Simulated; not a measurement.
# Offsets and T(E) for CaTiO3/CaSnO3, part 2 of 5

Aim: the band alignment of CaTiO3/CaSnO3 and what a thin layer of the second crystal passes. The lead is CaTiO3 perovskite(001) and the layer set into it CaSnO3 perovskite(001), on a common net of side 3.975 Å (+2.2 % and -2.1 % against typed lattice constants near PBE's). Layer spacings come from each crystal relaxed along the normal on that net, and the joins take the mean spacing. The first steps treat the bulk crystals alone. LDA has lattice constants of its own, so the true strain differs.

LDA DFT, plane waves, PAW files (the session's first sound run).

So far. Step 3 (Band edges, strain -0.0209, crystal CaSnO3 …): The searched edges give 2.07 eV, as on the mesh.

### Step 4. Relaxing along the normal, strain 0.0219, crystal CaTiO3 perovskite(001)

System of this step: CaTiO3. It takes space group P4/mmm (No. 123, tetragonal). Conventional cell: a = 3.975 Å, b = 3.975 Å, c = 3.831 Å, α = 90.00°, β = 90.00°, γ = 90.00°. O has 2 Ti at 1.92 Å and 4 Ca at 2.81 Å nearest. Nearest to Ca lie 12 O at 2.76 to 2.81 Å. Nearest to O lie 2 Ti at 1.99 Å and 4 Ca at 2.76 Å. Nearest to Ti lie 6 O at 1.92 to 1.99 Å. Farther neighbours and most contacts between anions are not listed.

The crystal is held to the common net and relaxed along the normal.

Input file input.yaml:

```yaml
crystal:
  lattice:
    - [3.975, 0.0, 0.0]
    - [0.0, 3.975, 0.0]
    - [0.0, 0.0, 3.8305]
  atoms:
    - { symbol: O, position: [0.5, 0.5, 0.0] }
    - { symbol: Ca, position: [0.0, 0.0, 0.0] }
    - { symbol: O, position: [0.5, 0.0, 0.5] }
    - { symbol: O, position: [0.0, 0.5, 0.5] }
    - { symbol: Ti, position: [0.5, 0.5, 0.5] }
kpoints:
  mp_grid: { grid: [6, 6, 6] }
scf:
  occupations: { method: fixed }
  max_iter: 120
hamiltonian:
  xc: lda
output: {}
relax:
  f_tol: 0.01
  max_steps: 40
  cell: { fix: [a, b, angles] }
```

Command:

```console
$ dft run input.yaml --threads 8 --pin off --max-ram 20480MiB --backend cpu --events-out ev --progress --plain --runs-dir out
```

Numbers of over 12 decimals in the logs are rounded to 6 here.

What it wrote:

```text
[...]
Crystal: 5 atoms, lattice volume = 60.524 Å³
Basis set: ecut = 420 eV, 1205 PW (Γ)
Bands: 25, of which v1, the nominal top of the filled ones, is band 20 counted from 1 (19 counted from 0)
Symmetry: 16 space group operations
[...]
k-points: 40 of 216
[...]
SCF iter   1: F=—  HF=-5897.023656 eV  |F-HF|=—  |Δ(HF+E_count)|=         —  Δρ=2.02e-2  dr2=2.40e-1  ethr=1.77e-3  ⟨swp⟩=4.4  Hψ=4260  notcnv=0  defer=90
[...]
SCF iter   8: F=-5896.972354 eV  HF=-5896.972354 eV  |F-HF|=1.61e-8  |Δ(HF+E_count)|=   1.85e-8  Δρ=8.33e-6  dr2=4.08e-8  ethr=2.50e-10  ⟨swp⟩=4.2  Hψ=3268  notcnv=0
SCF 1 converged in 8 iterations: F = -5896.972354 eV  dr2 = 4.08e-8
[...]
relax step   1: F+E_penalty+E_count = -5896.97235375 eV  Δ(F+E_penalty+E_count) = +0.000e0 eV  max|allowed force component| = 5.049e-29 eV/Å  Δτ_max = 0.0000 Å  P = -15.599 GPa  Ω = 60.524 Å³  fix = [a, b, alpha, beta, gamma]  reactions: a -18.112, b -18.112 GPa  (8 SCF iters, dr2 threshold 1.00e-7 eV, accepted)
Crystal: 5 atoms, lattice volume = 59.499 Å³
Basis set: ecut = 420 eV, 1173 PW (Γ)
[...]
SCF iter   7: F=-5897.025593 eV  HF=-5897.025593 eV  |F-HF|=2.20e-8  |Δ(HF+E_count)|=   1.74e-7  Δρ=7.17e-6  dr2=5.73e-8  ethr=1.25e-9  ⟨swp⟩=4.0  Hψ=3294  notcnv=0
SCF 2 converged in 7 iterations: F = -5897.025593 eV  dr2 = 5.73e-8
relax step   2: F+E_penalty+E_count = -5897.02559311 eV  Δ(F+E_penalty+E_count) = -5.324e-2 eV  max|allowed force component| = 3.136e-29 eV/Å  Δτ_max = 0.0000 Å  P = -12.655 GPa  Ω = 59.499 Å³  energy of the carried Pulay correction = +5.177e-3 eV  fix = [a, b, alpha, beta, gamma]  reactions: a -16.853, b -16.853 GPa  (7 SCF iters, dr2 threshold 5.00e-7 eV, accepted)
Crystal: 5 atoms, lattice volume = 58.807 Å³
Basis set: ecut = 420 eV, 1125 PW (Γ)
[...]
SCF iter   7: F=-5897.037073 eV  HF=-5897.037073 eV  |F-HF|=1.02e-8  |Δ(HF+E_count)|=   9.41e-8  Δρ=4.94e-6  dr2=2.63e-8  ethr=1.25e-9  ⟨swp⟩=4.0  Hψ=3029  notcnv=0
SCF 3 converged in 7 iterations: F = -5897.037073 eV  dr2 = 2.63e-8
relax step   3: F+E_penalty+E_count = -5897.03707252 eV  Δ(F+E_penalty+E_count) = -1.148e-2 eV  max|allowed force component| = 1.006e-29 eV/Å  Δτ_max = 0.0000 Å  P = -10.419 GPa  Ω = 58.807 Å³  energy of the carried Pulay correction = +8.717e-3 eV  fix = [a, b, alpha, beta, gamma]  reactions: a -15.966, b -15.966 GPa  (7 SCF iters, dr2 threshold 5.00e-7 eV, accepted)
[...]
relax step   4: F+E_penalty+E_count = -5897.03677415 eV  Δ(F+E_penalty+E_count) = +2.984e-4 eV  max|allowed force component| = 1.294e-29 eV/Å  Δτ_max = 0.0000 Å  P = -10.737 GPa  Ω = 58.902 Å³  energy of the carried Pulay correction = +8.229e-3 eV  fix = [a, b, alpha, beta, gamma]  reactions: a -16.089, b -16.089 GPa  (5 SCF iters, dr2 threshold 5.00e-7 eV, accepted)
[...]
relax step   5: F+E_penalty+E_count = -5897.03042943 eV  Δ(F+E_penalty+E_count) = +6.345e-3 eV  max|allowed force component| = 1.254e-29 eV/Å  Δτ_max = 0.0000 Å  P = -10.927 GPa  Ω = 58.902 Å³  fix = [a, b, alpha, beta, gamma]  reactions: a -16.209, b -16.209 GPa  stress off target by 3.63e-1 GPa on what of the cell is left free  SCF on the basis re-selected at this cell (its energy is not comparable with the rows above)  (7 SCF iters)
[...]
relax step   6: F+E_penalty+E_count = -5897.03073524 eV  Δ(F+E_penalty+E_count) = -3.058e-4 eV  max|allowed force component| = 2.225e-29 eV/Å  Δτ_max = 0.0000 Å  P = -10.765 GPa  Ω = 58.853 Å³  energy of the carried Pulay correction = +2.509e-4 eV  fix = [a, b, alpha, beta, gamma]  reactions: a -16.147, b -16.147 GPa  (4 SCF iters, dr2 threshold 3.30e-7 eV, accepted)
[...]
SCF iter   7: F=-5897.030493 eV  HF=-5897.030493 eV  |F-HF|=9.09e-13  |Δ(HF+E_count)|=  1.55e-11  Δρ=7.18e-8  dr2=4.51e-12  ethr=1.00e-12  ⟨swp⟩=4.0  Hψ=3274  notcnv=0
SCF 7 converged in 7 iterations: F = -5897.030493 eV  dr2 = 4.51e-12
relax step   7: F+E_penalty+E_count = -5897.03049253 eV  Δ(F+E_penalty+E_count) = +2.427e-4 eV  max|allowed force component| = 1.104e-29 eV/Å  Δτ_max = 0.0000 Å  P = -10.769 GPa  Ω = 58.853 Å³  fix = [a, b, alpha, beta, gamma]  reactions: a -16.150, b -16.150 GPa  stress off target by 9.13e-3 GPa on what of the cell is left free  SCF on the basis re-selected at this cell (its energy is not comparable with the rows above)  (7 SCF iters)
[...]
SCF converged after 7 iterations
Free energy (F): -5897.030493 eV
[...]
Internal energy: -5897.030493 eV  (E = F + TS)
E sigma→0 (E₀):  -5897.030493 eV
Fermi energy:    8.667151 eV
[...]
--- Stress (GPa, compression-positive) ---
      -16.149521       0.000000       0.000000
        0.000000     -16.149521       0.000000
        0.000000       0.000000      -0.009126
  P = ⅓ Tr σ = -10.7694 GPa (-107.694 kbar)
--- Relaxed structure (5 steps of the walk, 5 accepted, 2 SCFs on fresh bases) ---
[...]
cell:  # Å, volume = 58.8531 Å³
    - [3.975, 0.0, 0.0]
    - [0.0, 3.975, 0.0]
    - [0.0, 0.0, 3.724734]
  atoms:
    - { symbol: O, position: [0.5, 0.5, 0.0] }
    - { symbol: Ca, position: [0, 0, 0.0] }
    - { symbol: O, position: [0.5, 0, 0.500000] }
    - { symbol: O, position: [0, 0.5, 0.500000] }
    - { symbol: Ti, position: [0.5, 0.5, 0.500000] }
```

The job ended after 3.8 s (8 threads of Arm Neoverse V1, shared host; peak memory 0.41 GiB).

Relaxation path:

```tsv
step	energy less that of the first step (eV)	largest force component (eV/Å)	pressure (GPa)	volume (Å³)
1	0.0000	0.0000	-15.60	60.52
2	-0.0532	0.0000	-12.65	59.50
3	-0.0647	0.0000	-10.42	58.81
4	-0.0644	0.0000	-10.74	58.90
5*	-0.0581	0.0000	-10.93	58.90
6	-0.0584	0.0000	-10.77	58.85
7*	-0.0581	0.0000	-10.77	58.85
```

Relaxation steps marked * repeat the geometry before them on a plane-wave basis chosen anew for their cell, so energy and pressure can jump there.

The run keeps the 16 symmetry operations that it works with, so distortions that break them were not tested.

```tsv
conventional cell, symmetrised	before	after	change
a (Å)	3.975	3.975	+0.0 %
b (Å)	3.975	3.975	+0.0 %
c (Å)	3.831	3.725	-2.8 %
volume (Å³/atom)	12.10	11.77	-2.8 %
```

The relaxed structure:

```xyz
5
Lattice="3.9750 0.0000 0.0000 0.0000 3.9750 0.0000 0.0000 0.0000 3.7247" Properties=species:S:1:pos:R:3 pbc="T T T"
O     1.9875    1.9875    0.0000
Ca    0.0000    0.0000    0.0000
O     1.9875    0.0000    1.8624
O     0.0000    1.9875    1.8624
Ti    1.9875    1.9875    1.8624
```

This step gave:

```
free energy  : -5897.0305 eV
Fermi energy : 8.667 eV
pressure     : -10.77 GPa
```

The cell shrank by 2.8 % in volume.

### Step 5. Band edges, strain 0.0219, crystal CaTiO3 perovskite(001)

The band edges of the next crystal.

input.yaml, as its differences from that of step 4:

```diff
@@ -4,3 +4,3 @@
     - [0.0, 3.975, 0.0]
-    - [0.0, 0.0, 3.8305]
+    - [0.0, 0.0, 3.7247340865]
   atoms:
@@ -13,2 +13,3 @@
   mp_grid: { grid: [6, 6, 6] }
+  band_path: { path: [VBM, CBM], npoints: 24 }
 scf:
@@ -18,6 +19,7 @@
   xc: lda
-output: {}
-relax:
-  f_tol: 0.01
-  max_steps: 40
-  cell: { fix: [a, b, angles] }
+output:
+  eigenvalues: true
+checkpoint:
+  write: CaTiO3.run
+  compress: false
+  write_wavefunctions: false
```

What it wrote:

```text
[...]
Crystal: 5 atoms, lattice volume = 58.853 Å³
Basis set: ecut = 420 eV, 1125 PW (Γ)
Bands: 25, of which v1, the nominal top of the filled ones, is band 20 counted from 1 (19 counted from 0)
Symmetry: 16 space group operations
[...]
k-points: 40 of 216
[...]
SCF iter   1: F=—  HF=-5897.079537 eV  |F-HF|=—  |Δ(HF+E_count)|=         —  Δρ=2.00e-2  dr2=2.23e-1  ethr=1.77e-3  ⟨swp⟩=4.5  Hψ=4279  notcnv=0  defer=82
[...]
SCF iter   8: F=-5897.030493 eV  HF=-5897.030493 eV  |F-HF|=2.79e-9  |Δ(HF+E_count)|=   4.08e-8  Δρ=5.13e-6  dr2=1.65e-8  ethr=2.50e-10  ⟨swp⟩=8.5  Hψ=3965  notcnv=0
SCF 1 converged in 8 iterations: F = -5897.030493 eV  dr2 = 1.65e-8
[...]
SCF converged after 8 iterations
Free energy (F): -5897.030493 eV
[...]
Internal energy: -5897.030493 eV  (E = F + TS)
E sigma→0 (E₀):  -5897.030493 eV
Fermi energy:    8.667161 eV
[...]
--- Band table (eV; the first three rows and the last of 40) ---
  k-point 0: bands = [... 16 lower, 7.6529, 8.1830, 8.1830, 8.2616, 10.3733, 10.4894, 10.4894, 12.8064, ... 1 higher]
  k-point 1: bands = [... 16 lower, 7.3694, 7.4187, 8.0250, 8.0250, 10.4331, 11.2169, 11.2169, 12.8162, ... 1 higher]
  k-point 2: bands = [... 16 lower, 6.3572, 6.8852, 7.8940, 7.8940, 10.5601, 12.3724, 12.3724, 12.8271, ... 1 higher]
  k-point 39: bands = [... 16 lower, 4.6868, 8.5619, 8.6672, 8.6672, 12.8761, 13.2949, 13.2949, 14.1398, ... 1 higher]
```

Elapsed: 1.8 s, on 8 threads; peak memory 0.36 GiB; 12 s of CPU time.

Numbers from this step:

| Quantity | Value |
| --- | --- |
| gap on the k-mesh | 1.706 eV |
| gap on path | 1.706 eV, by band count; negative where bands overlap |
| edge places on path | 0, 1.400 1/A along the path |

Electronic bands along the path, in eV, zero at the Fermi level (highest filled level under fixed occupations); v1 is the highest filled band, c1 the lowest empty one:

```tsv
point	v4	v3	v2	v1	c1	c2	c3	c4
VBM	-3.98	-0.11	0.00	0.00	4.21	4.63	4.63	5.47
halfway	-2.86	-1.06	-0.96	-0.63	3.16	3.43	3.45	5.91
CBM	-1.01	-0.48	-0.48	-0.41	1.71	1.82	1.82	4.14
```

The searched edges give 1.71 eV, as on the mesh.

### Step 6. Transmission through the layer, stack CaTiO3 10 / CaSnO3 2, barrier thickness 3.92 Å

This step: LDA DFT, plane waves, PAW files; ballistic transmission by layer matching, the first crystal as both leads.

System of this step: CaTiO3 (10) / CaSnO3 (2). The cell holds 30 atoms: 18 O, 5 Ti, 6 Ca and 1 Sn. Cell: a = 3.975 Å, b = 3.975 Å, c = 22.606 Å, α = 90.0°, β = 90.0°, γ = 90.0°. Regions: 0: CaTiO3, 25 atoms (15 O, 5 Ti and 5 Ca); 1: CaSnO3, 5 atoms (3 O, 1 Sn and 1 Ca). The structure's axis is c.

The layer is set into the first crystal, whose middle serves as both leads. T(E) is solved over a window about the lead's gap, at the wavevectors (0, 0) and (0.5, 0.5).

Input file input.yaml:

```yaml
crystal:
  lattice:
    - [3.975, 0.0, 0.0]
    - [0.0, 3.975, 0.0]
    - [0.0, 0.0, 22.6058754193]
  atoms:
    - { symbol: O, position: [0.5, 0.0, 0.0] }
    - { symbol: O, position: [0.0, 0.5, 0.0] }
    - { symbol: Ti, position: [0.5, 0.5, 0.0] }
    - { symbol: O, position: [0.5, 0.5, 0.0823842036] }
    - { symbol: Ca, position: [0.0, 0.0, 0.0823842036] }
    - { symbol: O, position: [0.5, 0.0, 0.1647684072] }
    - { symbol: O, position: [0.0, 0.5, 0.1647684072] }
    - { symbol: Ti, position: [0.5, 0.5, 0.1647684072] }
    - { symbol: O, position: [0.5, 0.5, 0.2471526108] }
    - { symbol: Ca, position: [0.0, 0.0, 0.2471526108] }
    - { symbol: O, position: [0.5, 0.0, 0.3295368144] }
    - { symbol: O, position: [0.0, 0.5, 0.3295368144] }
    - { symbol: Ti, position: [0.5, 0.5, 0.3295368144] }
    - { symbol: O, position: [0.5, 0.5, 0.411921018] }
    - { symbol: Ca, position: [0.0, 0.0, 0.411921018] }
    - { symbol: O, position: [0.5, 0.0, 0.4943052216] }
    - { symbol: O, position: [0.0, 0.5, 0.4943052216] }
    - { symbol: Ti, position: [0.5, 0.5, 0.4943052216] }
    - { symbol: O, position: [0.5, 0.5, 0.5766894252] }
    - { symbol: Ca, position: [0.0, 0.0, 0.5766894252] }
    - { symbol: O, position: [0.5, 0.0, 0.6590736289] }
    - { symbol: O, position: [0.0, 0.5, 0.6590736289] }
    - { symbol: Ti, position: [0.5, 0.5, 0.6590736289] }
    - { symbol: O, position: [0.5, 0.5, 0.7414578325] }
    - { symbol: Ca, position: [0.0, 0.0, 0.7414578325] }
    - { symbol: O, position: [0.5, 0.0, 0.8266894252] }
    - { symbol: O, position: [0.0, 0.5, 0.8266894252] }
    - { symbol: Sn, position: [0.5, 0.5, 0.8266894252] }
    - { symbol: O, position: [0.5, 0.5, 0.9147684072] }
    - { symbol: Ca, position: [0.0, 0.0, 0.9147684072] }
kpoints:
  mp_grid: { grid: [6, 6, 1] }
scf:
  occupations: { method: fixed }
  max_iter: 120
hamiltonian:
  xc: lda
output:
  eigenvalues: true
  transmission:
    leads: [[10, 15]]
    kpoints: [[0.0, 0.0], [0.5, 0.5]]
    e_range: [-1.5, 3.7]
    de: 0.07
  write_potential: true
  write_density: true
  volumetric_format: npy
```

What it wrote:

```text
[...]
Crystal: 30 atoms, lattice volume = 357.187 Å³
Basis set: ecut = 420 eV, 7027 PW (Γ)
Bands: 151, of which v1, the nominal top of the filled ones, is band 121 counted from 1 (120 counted from 0)
Symmetry: 8 space group operations
[...]
k-points: 10 of 36
[...]
SCF iter   1: F=—  HF=-38806.620202 eV  |F-HF|=—  |Δ(HF+E_count)|=         —  Δρ=1.97e-2  dr2=1.31e0  ethr=1.77e-3  ⟨swp⟩=4.6  Hψ=5423  notcnv=0  defer=250
[...]
SCF iter  10: F=-38806.318962 eV  HF=-38806.318962 eV  |F-HF|=6.45e-9  |Δ(HF+E_count)|=   5.24e-8  Δρ=2.80e-6  dr2=2.23e-8  ethr=4.13e-11  ⟨swp⟩=1.0  Hψ=3533  notcnv=0
SCF 1 converged in 10 iterations: F = -38806.318962 eV  dr2 = 2.23e-8
[...]
transmission: 17 of 70 steps passed
transmission: 28 of 70 steps passed
[...]
transmission: 70 of 70 steps passed
SCF converged after 10 iterations
Free energy (F): -38806.318962 eV
[...]
Internal energy: -38806.318962 eV  (E = F + TS)
E sigma→0 (E₀):  -38806.318962 eV
Fermi energy:    8.734623 eV
[...]
--- Band table (eV; the first three rows and the last of 10) ---
  k-point 0: bands = [... 117 lower, 8.1600, 8.1929, 8.2417, 8.2417, 10.4648, 10.5192, 10.5791, 10.6397, ... 26 higher]
  k-point 1: bands = [... 117 lower, 7.8923, 7.9697, 8.0847, 8.1147, 10.7820, 11.0029, 11.0478, 11.0796, ... 26 higher]
  k-point 2: bands = [... 117 lower, 8.0093, 8.2316, 8.2844, 8.3332, 10.8565, 11.3093, 11.8384, 11.9093, ... 26 higher]
  k-point 9: bands = [... 117 lower, 8.6479, 8.6618, 8.7346, 8.7346, 12.3759, 12.3759, 12.4862, 12.4862, ... 26 higher]
--- Transmission ---
  basis      : 137 plane waves across, 35 finite elements along
  points     : 2, as listed
  energies   : 75 from -1.500000 to 3.680000 eV about the Fermi level, 0.070000 eV apart; the leads are filled to 0.865077 eV, and channels, transmission and decay are at 0.880000 eV
  crystal 0  : O3Ti1Ca1, at the sites [10, 15], period 3.7247 Å, over 18.62 Å; its Hamiltonian steps by up to 25.7 meV: too much for a lead, lay more layers or, if its atoms are ordered, name the step of that order
    offset         : up to 0.0000 Å between an atom of the period and one for which it stands
    channels       : 0.000000e0 a spin
    conductance    : none, the energies end too early or step too widely for 300 K: set another output.transmission.e_range or a lower de, or, where they end at an eighth of basis.ecutwfc, a higher one
    slowest decay  : 0.2331 /Å at (0.0000, 0.0000)
  junction   : crystal 0 to crystal 0, 9.55 to 28.43 Å
    transmission   : 0.000000e0 a spin
[...]
```

Wall time 22 s (8 threads); peak memory 2.1 GiB.

Numbers from this step:

- free energy: -38806.3190 eV
- Fermi energy: 8.735 eV
- gap on the k-mesh: 1.730 eV
- potential step in the lower lead: 25.7 meV
- slowest decay in the lead, at its filling level: 0.2331 Å⁻¹

One spin. The transmission, mean over the listed wavevectors by energy, zero at the highest filled level on the SCF mesh:

```tsv
energy (eV)	transmission, mean over the listed wavevectors
-1.50	1.90
-1.36	2.05
-1.29	2.23
-1.22	1.70
-1.08	1.62
-0.94	1.33
-0.80	1.26
-0.66	1.17
-0.52	1.08
-0.38	0.960
-0.24	0.949
-0.10	0.894
-0.03	0.735
0.04	0
0.18	0
0.32	0
0.46	0
0.60	0
0.74	0
0.88	0
1.02	0
1.16	0
1.30	0
1.44	0
1.58	0
1.72	6.6e-7
1.86	2.5e-4
2.00	0.00124
2.14	0.00195
2.28	0.00246
2.42	0.00282
2.56	0.00304
2.70	0.00316
2.84	0.00319
2.98	0.00314
3.12	0.00303
3.26	0.00285
3.40	0.00262
3.54	0.00233
3.68	0.0450
```

Lower lead, k parallel (0, 0); values up to 1.5 1/Å, a degenerate pair printed once or twice; energies at which all values exceed this have no row. Table of Im kz of the slowest decaying states by energy, zero at the highest filled level on the SCF mesh:

```tsv
energy (eV)	decay 1 (Å⁻¹)	decay 2 (Å⁻¹)	decay 3 (Å⁻¹)	decay 4 (Å⁻¹)
-1.5000	0.398	0.939	1.10	1.31
-1.2200	0.0432	0.427	0.841	0.920
-1.0100	0.191	0.445	0.576	0.905
-0.7300	0.240	0.327	0.464	0.884
-0.5200	0.305	0.472	0.476	0.868
-0.2400	0.102	0.191	0.362	0.488
-0.0300	0.152	0.225	0.392	0.495
0.2500	0.193	0.244	0.422	0.501
0.5300	0.222	0.246	0.444	0.504
0.7400	0.239	0.240	0.456	0.504
1.0200	0.223	0.256	0.467	0.503
1.2300	0.201	0.265	0.472	0.500
1.5100	0.156	0.275	0.464	0.476
1.7200	0.0964	0.280	0.476	0.488
2.0000	0.164	0.284	0.472	0.477
2.2800	0.285	0.463	0.466	0.472
2.4900	0.283	0.451	0.458	0.560
2.7700	0.278	0.432	0.445	0.523
2.9800	0.272	0.416	0.432	0.489
3.2600	0.260	0.390	0.410	0.440
3.4700	0.247	0.367	0.390	0.398
```

Lower lead, k parallel (0, 0). Table of Re kz of states that move upwards by energy, zero at the highest filled level on the SCF mesh:

```tsv
energy (eV)	channel 1 (Å⁻¹)	channel 2 (Å⁻¹)	channel 3 (Å⁻¹)	channel 4 (Å⁻¹)
-1.50	-0.399	-0.340	-0.216	-0.216
-1.29	-0.293	-0.283	-0.0980	-0.0980
-1.08	-0.246	-0.137	-	-
-0.87	-0.198	-	-	-
-0.66	-0.330	-0.330	-0.142	-
-0.45	-0.0628	-	-	-
-0.24	-	-	-	-
-0.03	-	-	-	-
0.18	-	-	-	-
0.39	-	-	-	-
0.60	-	-	-	-
0.81	-	-	-	-
1.02	-	-	-	-
1.16	-	-	-	-
1.37	-	-	-	-
1.58	-	-	-	-
1.79	0.310	-	-	-
2.00	0.122	0.122	-	-
2.21	0.191	0.191	-	-
2.42	0.246	0.246	-	-
2.63	0.297	0.297	-	-
2.84	0.346	0.346	-	-
3.05	0.395	0.395	-	-
3.26	0.444	0.444	-	-
3.47	0.495	0.495	-	-
3.68	0.551	0.551	-	-
```

Lower lead, k parallel (0.5, 0.5); values up to 1.5 1/Å, a degenerate pair printed once or twice; energies at which all values exceed this have no row. The Im kz of the slowest decaying states by energy, zero at the highest filled level on the SCF mesh:

```tsv
energy (eV)	decay 1 (Å⁻¹)	decay 2 (Å⁻¹)	decay 3 (Å⁻¹)	decay 4 (Å⁻¹)
-1.50	0.0866	0.723	1.04	1.07
-1.29	0.143	0.736	1.01	1.04
-1.08	0.180	0.747	0.939	1.05
-0.87	0.209	0.756	0.854	1.04
-0.66	0.232	0.743	0.764	1.04
-0.45	0.251	0.576	0.772	1.04
-0.24	0.0911	0.267	0.778	1.04
-0.03	0.281	0.331	0.783	1.03
0.18	0.220	0.293	0.583	0.787
0.39	0.303	0.335	0.696	0.790
0.60	0.312	0.426	0.766	0.792
0.81	0.319	0.509	0.794	0.814
1.02	0.325	0.588	0.794	0.849
1.16	0.329	0.639	0.794	0.867
1.37	0.333	0.705	0.794	0.848
1.58	0.336	0.750	0.792	0.814
1.79	0.338	0.777	0.788	0.790
2.00	0.340	0.764	0.787	0.790
2.21	0.340	0.743	0.784	0.794
2.42	0.339	0.720	0.779	0.793
2.63	0.338	0.696	0.774	0.785
2.84	0.335	0.669	0.741	0.769
3.05	0.331	0.637	0.691	0.763
3.26	0.326	0.415	0.631	0.749
3.47	0.247	0.320	0.555	0.732
3.68	0.313	0.446	0.712	0.741
```

At the listed wavevectors the lead's channels close after -0.03 eV and open again at +1.72 eV (grid energies). At +1.92 eV, 0.2 eV over the upper of these grid energies, the mean transmission is 7.1e-4, and at -0.23 eV it is 0.95. In the worse lead the potential repeats within 25.7 meV, which the program flags as too much for a lead, so the lead is short or a field runs through it.

(Continued in part 3 of 5.)

[Logs are printed without paths, hosts, clocks, repeated set-up lines and the standing remarks that a program may print on its own settings, such as how far it seeks lower states.]

[Hosts, paths, dates, database ids (printed as entryN), source tags and the programs' standing remarks are cut or masked in the printed files.]
